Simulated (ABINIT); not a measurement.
**YP (invented, zincblende type): electron–phonon self-energy of the band edges in ABINIT**

How far do phonons shift the band edges of YP (invented, zincblende type), and how fast does the sum over wavevectors converge? The cell was relaxed beforehand at this level; its volume lies 27.6 % under that of the starting entry.

Calculated with ABINIT 10.8.3; DFT PBEsol, scalar-relativistic, plane waves, PseudoDojo norm-conserving pseudopotentials.

This is a report of a sequence of runs, with most program output left out.

## (1) The starting structure

Symmetry: F-43m, No. 216, cubic system. Conventional cell: a = 6.928 Å, b = 6.928 Å, c = 6.928 Å, α = 90.00°, β = 90.00°, γ = 90.00°. Nearest to Y lie 4 P at 3.00 Å. Nearest to P lie 4 Y at 3.00 Å. Farther neighbours are not listed.

## (2) Rough relaxation

The start is far from rest, so a rough relaxation on the coarse mesh comes first.

Input file relax.abi:

```
# relaxation
ionmov 2
optcell 2
ecutsm 0.5
dilatmx 1.15
chkdilatmx 0
ntime 40
tolmxf 1.0d-04
tolvrs 1.0d-14
prtwf 0
prtden 0
chksymtnons 0

# basis, mesh and filling
ecut 36.0
ngkpt 4 4 4
nshiftk 1
shiftk 0.0 0.0 0.0
istwfk *1
occopt 1
nband 8
nstep 100
diemac 9.0
prtebands 0
prtgsr 0

# cell and atoms
acell 9.257725201 9.257725201 9.257725201
rprim 
    -0.7071067812 0.0 0.7071067812
    0.0 0.7071067812 0.7071067812
    -0.7071067812 0.7071067812 0.0
ntypat 2
znucl 39 15
natom 2
typat 1 2
xred 
    0.0 0.0 0.0
    0.25 0.25 0.25
pp_dirpath "./pseudo"
pseudos "Y.upf, P.upf"
```

On the command line:

```console
$ OMP_NUM_THREADS=1 mpirun -n 4 abinit relax.abi > relax.log
```

It took 72 s on 4 MPI ranks of Arm Neoverse V1, shared host; peak memory 0.14 GiB.

Step by step:

```csv
step,energy less that of the first step (eV),largest force (eV/Å),volume (Å³)
1,0.0000,0.0000,83.14
2,-0.1605,0.0000,80.57
3,-0.6052,0.0000,50.89
4,-0.9181,0.0000,63.54
5,-0.9482,0.0000,60.73
6,-0.9489,0.0000,60.19
7,-0.9489,0.0000,60.22
```

```csv
"conventional cell, symmetrised",before,after,change
a (Å),6.928,6.222,-10.2 %
b (Å),6.928,6.222,-10.2 %
c (Å),6.928,6.222,-10.2 %
volume (Å³/atom),41.57,30.11,-27.6 %
```

Final coordinates:

```cif
data_structure
_symmetry_space_group_name_H-M 'P 1'
_symmetry_Int_Tables_number 1
_cell_length_a 4.3997
_cell_length_b 4.3997
_cell_length_c 4.3997
_cell_angle_alpha 60.000
_cell_angle_beta 60.000
_cell_angle_gamma 60.000
_cell_volume 60.22
loop_
_atom_site_label
_atom_site_type_symbol
_atom_site_fract_x
_atom_site_fract_y
_atom_site_fract_z
_atom_site_occupancy
Y1 Y 0.00000 0.00000 0.00000 1
P2 P 0.25000 0.25000 0.25000 1
```

This step gave:

```
free energy     : -1300.1535 eV
volume per atom : 30.11 Å³
pressure        : -3.56e-4 GPa
```

The cell shrank by 27.6 % in volume.

## (3) Relaxing the structure

Gaps and masses hang on the geometry, which is therefore relaxed at this level first.

Edit relax.abi of step 2 so:

```diff
@@ -4,6 +4,5 @@
 ecutsm 0.5
-dilatmx 1.15
-chkdilatmx 0
+dilatmx 1.08
 ntime 40
-tolmxf 1.0d-04
+tolmxf 2.0d-06
 tolvrs 1.0d-14
@@ -27,3 +26,3 @@
 # cell and atoms
-acell 9.257725201 9.257725201 9.257725201
+acell 8.314212422 8.314212422 8.314212422
 rprim
```

Run time: 8.2 s. Hardware: 4 MPI ranks; peak memory 0.1 GiB; 32 s of CPU time.

Little changed from the start: no atom moved by 0.005 Å and no cell edge by 0.1 %.

Numbers from this step:

| Item | Value |
| --- | --- |
| pressure | -3.55e-4 GPa |

## (4) Ground state

The ground state, with its potential written out for the Sternheimer part of the self-energy.

Input file gs.abi:

```
# ground state
tolvrs 1.0d-16
prtden 1
prtwf 1

# basis, mesh and filling
ecut 36.0
ngkpt 4 4 4
nshiftk 1
shiftk 0.0 0.0 0.0
istwfk *1
occopt 1
nband 8
nstep 100
diemac 9.0
prtebands 0
prtgsr 0

# cell and atoms
acell 8.314212422 8.314212422 8.314212422
rprim 
    -0.7071067812 0.0 0.7071067812
    0.0 0.7071067812 0.7071067812
    -0.7071067812 0.7071067812 0.0
ntypat 2
znucl 39 15
natom 2
typat 1 2
xred 
    0.0 0.0 0.0
    0.25 0.25 0.25
pp_dirpath "./pseudo"
pseudos "Y.upf, P.upf"

prtpot 1
```

On the command line:

```console
$ OMP_NUM_THREADS=1 mpirun -n 4 abinit gs.abi > gs.log
```

Run time: 7.7 s. Hardware: 4 MPI ranks; peak memory 0.1 GiB; 31 s of CPU time.

This step gave:

```
free energy : -1300.1536 eV
pressure    : -0.01300 GPa
```

The run ends at a pressure of -0.01 GPa.

## (5) Phonons and first-order potentials

Phonons and first-order potentials on the 4×4×4 mesh, with the field response for the long-range dipole terms.

Input file dfpt.abi:

```
ndtset 9

# common to the responses
getwfk_filepath "gso_WFK"
nqpt 1
kptopt 3
rfphon 1
rfatpol 1 2
rfdir 1 1 1
tolvrs 1.0d-08
prtpot 1
prtwf 0
prepgkk 0

# d/dk
qpt1 0.0 0.0 0.0
kptopt1 2
rfphon1 0
rfelfd1 2
iscf1 -3
tolvrs1 0.0
tolwfr1 1.0d-18
prtwf1 1
prtpot1 0

# zone centre: displacements and field
qpt2 0.0 0.0 0.0
kptopt2 2
rfelfd2 3
getddk2 1

# the other wavevectors
qpt3 0.25 0.0 0.0
qpt4 0.5 0.0 0.0
qpt5 0.25 0.25 0.0
qpt6 0.5 0.25 0.0
qpt7 -0.25 0.25 0.0
qpt8 0.5 0.5 0.0
qpt9 -0.25 0.5 0.25
getwfq_filepath3 "gso_WFK"
getwfq_filepath4 "gso_WFK"
getwfq_filepath5 "gso_WFK"
getwfq_filepath6 "gso_WFK"
getwfq_filepath7 "gso_WFK"
getwfq_filepath8 "gso_WFK"
getwfq_filepath9 "gso_WFK"

# basis, mesh and filling
ecut 36.0
ngkpt 4 4 4
nshiftk 1
shiftk 0.0 0.0 0.0
istwfk *1
occopt 1
nband 8
nstep 100
diemac 9.0
prtebands 0
prtgsr 0

# cell and atoms
acell 8.314212422 8.314212422 8.314212422
rprim 
    -0.7071067812 0.0 0.7071067812
    0.0 0.7071067812 0.7071067812
    -0.7071067812 0.7071067812 0.0
ntypat 2
znucl 39 15
natom 2
typat 1 2
xred 
    0.0 0.0 0.0
    0.25 0.25 0.25
pp_dirpath "./pseudo"
pseudos "Y.upf, P.upf"
```

On the command line:

```console
$ OMP_NUM_THREADS=1 mpirun -n 4 abinit dfpt.abi > dfpt.log
```

The job ended after 12 min (4 MPI ranks; peak memory 0.16 GiB; 50 min of CPU time).

ε∞:

```
7.17 0.00 0.00
0.00 7.17 0.00
0.00 0.00 7.17
```

The ε∞ is isotropic, 7.17.

## (6) Bands for the sum, k-mesh 4×4×4

The sum over wavevectors needs wavefunctions at k + q, with a few empty bands.

Input file nscf4_18.abi:

```
# bands on the mesh of the sum
iscf -2
getden_filepath "gso_DEN"
tolwfr 1.0d-16
nbdbuf 4
prtwf 1

# basis, mesh and filling
ecut 36.0
ngkpt 4 4 4
nshiftk 1
shiftk 0.0 0.0 0.0
istwfk *1
occopt 1
nband 22
nstep 100
diemac 9.0
prtebands 0
prtgsr 0

# cell and atoms
acell 8.314212422 8.314212422 8.314212422
rprim 
    -0.7071067812 0.0 0.7071067812
    0.0 0.7071067812 0.7071067812
    -0.7071067812 0.7071067812 0.0
ntypat 2
znucl 39 15
natom 2
typat 1 2
xred 
    0.0 0.0 0.0
    0.25 0.25 0.25
pp_dirpath "./pseudo"
pseudos "Y.upf, P.upf"
```

On the command line:

```console
$ OMP_NUM_THREADS=1 mpirun -n 4 abinit nscf4_18.abi > nscf4_18.log
```

It took 7.9 s on 4 MPI ranks; peak memory 0.08 GiB; 31 s of CPU time.

Numbers from this step:

```
gap on the mesh of this run : 1.515 eV
```

## (7) The electron–phonon self-energy, k-mesh 4×4×4, fine mesh 4×4×4

The Fan–Migdal and Debye–Waller terms at the band edges. High empty bands enter by the Sternheimer equation, and the divergence of polar coupling at the zone centre is integrated analytically.

Input file eph_q4.abi:

```
# electron-phonon self-energy
optdriver 7
eph_task 4
getddb_filepath "merged_DDB"
getdvdb_filepath "merged_DVDB"
getwfk_filepath "nscf4_18o_WFK"
getpot_filepath "gso_POT"
ddb_ngqpt 4 4 4
eph_ngqpt_fine 4 4 4
eph_stern 1
eph_intmeth 1
zcut 0.01 eV
tmesh 0.0 100.0 9
gw_qprange 0
symsigma 1
eph_frohl_ntheta 12
nfreqsp 241
freqspmax 2.4 eV
prtphdos 0
mixprec 1
boxcutmin 1.1
tolwfr 1.0d-14

# basis, mesh and filling
ecut 36.0
ngkpt 4 4 4
nshiftk 1
shiftk 0.0 0.0 0.0
istwfk *1
occopt 1
nband 18
nstep 100
diemac 9.0
prtebands 0
prtgsr 0

# cell and atoms
acell 8.314212422 8.314212422 8.314212422
rprim 
    -0.7071067812 0.0 0.7071067812
    0.0 0.7071067812 0.7071067812
    -0.7071067812 0.7071067812 0.0
ntypat 2
znucl 39 15
natom 2
typat 1 2
xred 
    0.0 0.0 0.0
    0.25 0.25 0.25
pp_dirpath "./pseudo"
pseudos "Y.upf, P.upf"
```

Input file mrgddb.in:

```
merged_DDB
merged
8
dfpto_DS2_DDB
dfpto_DS3_DDB
dfpto_DS4_DDB
dfpto_DS5_DDB
dfpto_DS6_DDB
dfpto_DS7_DDB
dfpto_DS8_DDB
dfpto_DS9_DDB
```

Input file mrgdv.in:

```
merged_DVDB
merged
28
dfpto_DS2_POT1
dfpto_DS2_POT4
dfpto_DS3_POT1
dfpto_DS3_POT2
dfpto_DS3_POT4
dfpto_DS3_POT5
dfpto_DS4_POT1
dfpto_DS4_POT2
dfpto_DS4_POT4
dfpto_DS4_POT5
dfpto_DS5_POT1
dfpto_DS5_POT4
dfpto_DS6_POT1
dfpto_DS6_POT2
dfpto_DS6_POT3
dfpto_DS6_POT4
dfpto_DS6_POT5
dfpto_DS6_POT6
dfpto_DS7_POT1
dfpto_DS7_POT3
dfpto_DS7_POT4
dfpto_DS7_POT6
dfpto_DS8_POT1
dfpto_DS8_POT4
dfpto_DS9_POT1
dfpto_DS9_POT2
dfpto_DS9_POT4
dfpto_DS9_POT5
```

On the command line:

```console
$ OMP_NUM_THREADS=1 mpirun -n 4 abinit eph_q4.abi > eph_q4.log
```

Elapsed: 5.8 s, on 4 MPI ranks; peak memory 0.09 GiB; 23 s of CPU time.

Bands 1 to 8 are filled; E_QP and Z are left blank where the level sits near a pole and the linearised equation fails. Self energy, by row:

```csv
T (K),k1,k2,k3,band,E_KS (eV),E_QP (eV),E_QP - E_KS (eV),Re Sigma(E_KS) (eV),Im Sigma(E_KS) (eV),Z,Fan-Migdal (eV),Debye-Waller (eV)
0,0.5,0.5,0,7,3.657,3.728,0.071,0.081,-0.008,0.876,-0.179,0.26
0,0.5,0.5,0,8,3.657,3.728,0.071,0.081,-0.008,0.876,-0.179,0.26
0,0.5,0.5,0,9,5.173,5.117,-0.056,-0.073,-0.004,0.767,-0.188,0.115
300,0.5,0.5,0,7,3.657,3.754,0.097,0.152,-0.049,0.634,-1.422,1.575
300,0.5,0.5,0,8,3.657,3.754,0.097,0.152,-0.049,0.634,-1.422,1.575
300,0.5,0.5,0,9,5.173,5.096,-0.077,-0.077,-0.025,0.996,-0.915,0.838
600,0.5,0.5,0,7,3.657,3.781,0.124,0.238,-0.102,0.519,-2.869,3.107
600,0.5,0.5,0,8,3.657,3.781,0.124,0.238,-0.102,0.519,-2.869,3.107
600,0.5,0.5,0,9,5.173,-,-,-0.086,-0.064,-,-1.75,1.663
```

Non-adiabatic Allen-Heine-Cardona theory, fixed cell. The shift of the fundamental gap, on the mass shell by temperature:

```csv
temperature (K),"shift of the fundamental gap, on the mass shell (meV)"
0,-154
100,-169
200,-198
300,-229
400,-261
500,-293
600,-324
700,-357
800,-389
```

## (8) Self-energy, k-mesh 8×8×8, fine mesh 8×8×8

A denser mesh for the sum, with the potentials interpolated from the coarse one.

eph_q8.abi, as its differences from eph_q4.abi of step 7:

```diff
@@ -5,6 +5,6 @@
 getdvdb_filepath "merged_DVDB"
-getwfk_filepath "nscf4_18o_WFK"
+getwfk_filepath "nscf8_18o_WFK"
 getpot_filepath "gso_POT"
 ddb_ngqpt 4 4 4
-eph_ngqpt_fine 4 4 4
+eph_ngqpt_fine 8 8 8
 eph_stern 1
@@ -25,3 +25,3 @@
 ecut 36.0
-ngkpt 4 4 4
+ngkpt 8 8 8
 nshiftk 1
```

On the command line:

```console
$ OMP_NUM_THREADS=1 mpirun -n 4 abinit eph_q8.abi > eph_q8.log
```

It took 18 s on 4 MPI ranks; peak memory 0.12 GiB.

Bands 1 to 8 are filled; E_QP and Z are left blank where the level sits near a pole and the linearised equation fails. Self energy, by row:

```csv
T (K),k1,k2,k3,band,E_KS (eV),E_QP (eV),E_QP - E_KS (eV),Re Sigma(E_KS) (eV),Im Sigma(E_KS) (eV),Z,Fan-Migdal (eV),Debye-Waller (eV)
0,0.5,0.5,0,7,3.657,3.705,0.048,0.059,-0.003,0.821,-0.214,0.272
0,0.5,0.5,0,8,3.657,3.705,0.048,0.059,-0.003,0.821,-0.214,0.272
0,0.5,0.5,0,9,5.173,5.13,-0.042,-0.053,-0.003,0.79,-0.176,0.122
300,0.5,0.5,0,7,3.657,-,-,0.158,-0.027,-,-2.094,2.252
300,0.5,0.5,0,8,3.657,-,-,0.158,-0.027,-,-2.094,2.252
300,0.5,0.5,0,9,5.173,5.122,-0.051,-0.077,-0.017,0.665,-1.306,1.229
600,0.5,0.5,0,7,3.657,-,-,0.282,-0.055,-,-4.18,4.462
600,0.5,0.5,0,8,3.657,-,-,0.282,-0.055,-,-4.18,4.462
600,0.5,0.5,0,9,5.173,5.11,-0.063,-0.115,-0.038,0.548,-2.561,2.446
```

Non-adiabatic Allen-Heine-Cardona theory, fixed cell. Table of shift of the fundamental gap, on the mass shell by temperature:

```csv
temperature (K),"shift of the fundamental gap, on the mass shell (meV)"
0,-112
100,-138
200,-183
300,-235
400,-288
500,-342
600,-397
700,-452
800,-508
```

On the mass shell the zero-point shift moves by +42 meV from the mesh before.

## (9) The electron–phonon self-energy, k-mesh 16×16×16, fine mesh 16×16×16

eph_q16.abi, as its differences from eph_q8.abi of step 8:

```diff
@@ -5,6 +5,6 @@
 getdvdb_filepath "merged_DVDB"
-getwfk_filepath "nscf8_18o_WFK"
+getwfk_filepath "nscf16_18o_WFK"
 getpot_filepath "gso_POT"
 ddb_ngqpt 4 4 4
-eph_ngqpt_fine 8 8 8
+eph_ngqpt_fine 16 16 16
 eph_stern 1
@@ -25,3 +25,3 @@
 ecut 36.0
-ngkpt 8 8 8
+ngkpt 16 16 16
 nshiftk 1
```

On the command line:

```console
$ OMP_NUM_THREADS=1 mpirun -n 4 abinit eph_q16.abi > eph_q16.log
```

Run time: 86 s. Hardware: 4 MPI ranks; peak memory 0.18 GiB; 5.8 min of CPU time.

Bands 1 to 8 are filled; E_QP and Z are left blank where the level sits near a pole and the linearised equation fails. Self energy, by row:

```csv
T (K),k1,k2,k3,band,E_KS (eV),E_QP (eV),E_QP - E_KS (eV),Re Sigma(E_KS) (eV),Im Sigma(E_KS) (eV),Z,Fan-Migdal (eV),Debye-Waller (eV)
0,0.5,0.5,0,7,3.657,3.698,0.041,0.054,-0.004,0.75,-0.228,0.283
0,0.5,0.5,0,8,3.657,3.698,0.041,0.054,-0.004,0.75,-0.228,0.283
0,0.5,0.5,0,9,5.173,5.137,-0.036,-0.054,-0.006,0.668,-0.182,0.129
300,0.5,0.5,0,7,3.657,3.783,0.126,0.223,-0.065,0.564,-5.196,5.419
300,0.5,0.5,0,8,3.657,3.783,0.126,0.223,-0.065,0.564,-5.196,5.419
300,0.5,0.5,0,9,5.173,-,-,-0.157,-0.081,-,-3.212,3.055
600,0.5,0.5,0,7,3.657,-,-,0.422,-0.141,-,-10.37,10.79
600,0.5,0.5,0,8,3.657,-,-,0.422,-0.141,-,-10.37,10.79
600,0.5,0.5,0,9,5.173,-,-,-0.278,-0.174,-,-6.375,6.097
```

Non-adiabatic Allen-Heine-Cardona theory, fixed cell. Table of shift of the fundamental gap, on the mass shell by temperature:

```csv
temperature (K),"shift of the fundamental gap, on the mass shell (meV)"
0,-108
100,-181
200,-277
300,-380
400,-486
500,-592
600,-700
700,-807
800,-915
```

On the mass shell the zero-point shift moves by +4 meV from the mesh before.

## (10) The electron–phonon self-energy, k-mesh 24×24×24, fine mesh 24×24×24

eph_q24.abi, as its differences from eph_q16.abi of step 9:

```diff
@@ -5,6 +5,6 @@
 getdvdb_filepath "merged_DVDB"
-getwfk_filepath "nscf16_18o_WFK"
+getwfk_filepath "nscf24_18o_WFK"
 getpot_filepath "gso_POT"
 ddb_ngqpt 4 4 4
-eph_ngqpt_fine 16 16 16
+eph_ngqpt_fine 24 24 24
 eph_stern 1
@@ -25,3 +25,3 @@
 ecut 36.0
-ngkpt 16 16 16
+ngkpt 24 24 24
 nshiftk 1
```

On the command line:

```console
$ OMP_NUM_THREADS=1 mpirun -n 4 abinit eph_q24.abi > eph_q24.log
```

It took 4.2 min on 4 MPI ranks; peak memory 0.35 GiB; 17 min of CPU time.

Bands 1 to 8 are filled; E_QP and Z are left blank where the level sits near a pole and the linearised equation fails. Self energy, by row:

```csv
T (K),k1,k2,k3,band,E_KS (eV),E_QP (eV),E_QP - E_KS (eV),Re Sigma(E_KS) (eV),Im Sigma(E_KS) (eV),Z,Fan-Migdal (eV),Debye-Waller (eV)
0,0.5,0.5,0,7,3.657,3.695,0.038,0.054,-0.005,0.7,-0.22,0.275
0,0.5,0.5,0,8,3.657,3.695,0.038,0.054,-0.005,0.7,-0.22,0.275
0,0.5,0.5,0,9,5.173,5.138,-0.035,-0.054,-0.007,0.638,-0.178,0.124
300,0.5,0.5,0,7,3.657,-,-,0.219,-0.056,-,-3.125,3.344
300,0.5,0.5,0,8,3.657,-,-,0.219,-0.056,-,-3.125,3.344
300,0.5,0.5,0,9,5.173,-,-,-0.171,-0.092,-,-2.031,1.86
600,0.5,0.5,0,7,3.657,-,-,0.411,-0.123,-,-6.235,6.646
600,0.5,0.5,0,8,3.657,-,-,0.411,-0.123,-,-6.235,6.646
600,0.5,0.5,0,9,5.173,-,-,-0.304,-0.194,-,-4.012,3.708
```

Non-adiabatic Allen-Heine-Cardona theory, fixed cell. Table of shift of the fundamental gap, on the mass shell by temperature:

```csv
temperature (K),"shift of the fundamental gap, on the mass shell (meV)"
0,-108
100,-185
200,-285
300,-390
400,-498
500,-606
600,-715
700,-825
800,-934
```

On the mass shell the zero-point shift moves by +0 meV from the mesh before.

## (11) Bands for the sum, k-mesh 32×32×32

Against step 6, at the same geometry, the k-mesh changes.

nscf32_18.abi, as its differences from nscf4_18.abi of step 6:

```diff
@@ -9,3 +9,3 @@
 ecut 36.0
-ngkpt 4 4 4
+ngkpt 32 32 32
 nshiftk 1
```

The mesh is denser.

On the command line:

```console
$ OMP_NUM_THREADS=1 mpirun -n 4 abinit nscf32_18.abi > nscf32_18.log
```

Elapsed: 9.5 min, on 4 MPI ranks; peak memory 0.4 GiB.

## (12) Self-energy, k-mesh 32×32×32, fine mesh 32×32×32

eph_q32.abi, as its differences from eph_q24.abi of step 10:

```diff
@@ -5,6 +5,6 @@
 getdvdb_filepath "merged_DVDB"
-getwfk_filepath "nscf24_18o_WFK"
+getwfk_filepath "nscf32_18o_WFK"
 getpot_filepath "gso_POT"
 ddb_ngqpt 4 4 4
-eph_ngqpt_fine 24 24 24
+eph_ngqpt_fine 32 32 32
 eph_stern 1
@@ -25,3 +25,3 @@
 ecut 36.0
-ngkpt 24 24 24
+ngkpt 32 32 32
 nshiftk 1
```

On the command line:

```console
$ OMP_NUM_THREADS=1 mpirun -n 4 abinit eph_q32.abi > eph_q32.log
```

It took 9.4 min on 4 MPI ranks; peak memory 0.65 GiB.

(Part 1 of 2 ends here.)

[Launcher and loader lines and one remark on files are left out of these logs.]

[Logs are printed without paths, hosts, clocks, repeated set-up lines and the standing remarks that a program may print on its own settings, such as how far it seeks lower states.]

[Hosts, paths, dates, database ids (printed as entryN), source tags and the programs' standing remarks are cut or masked in the printed files.]
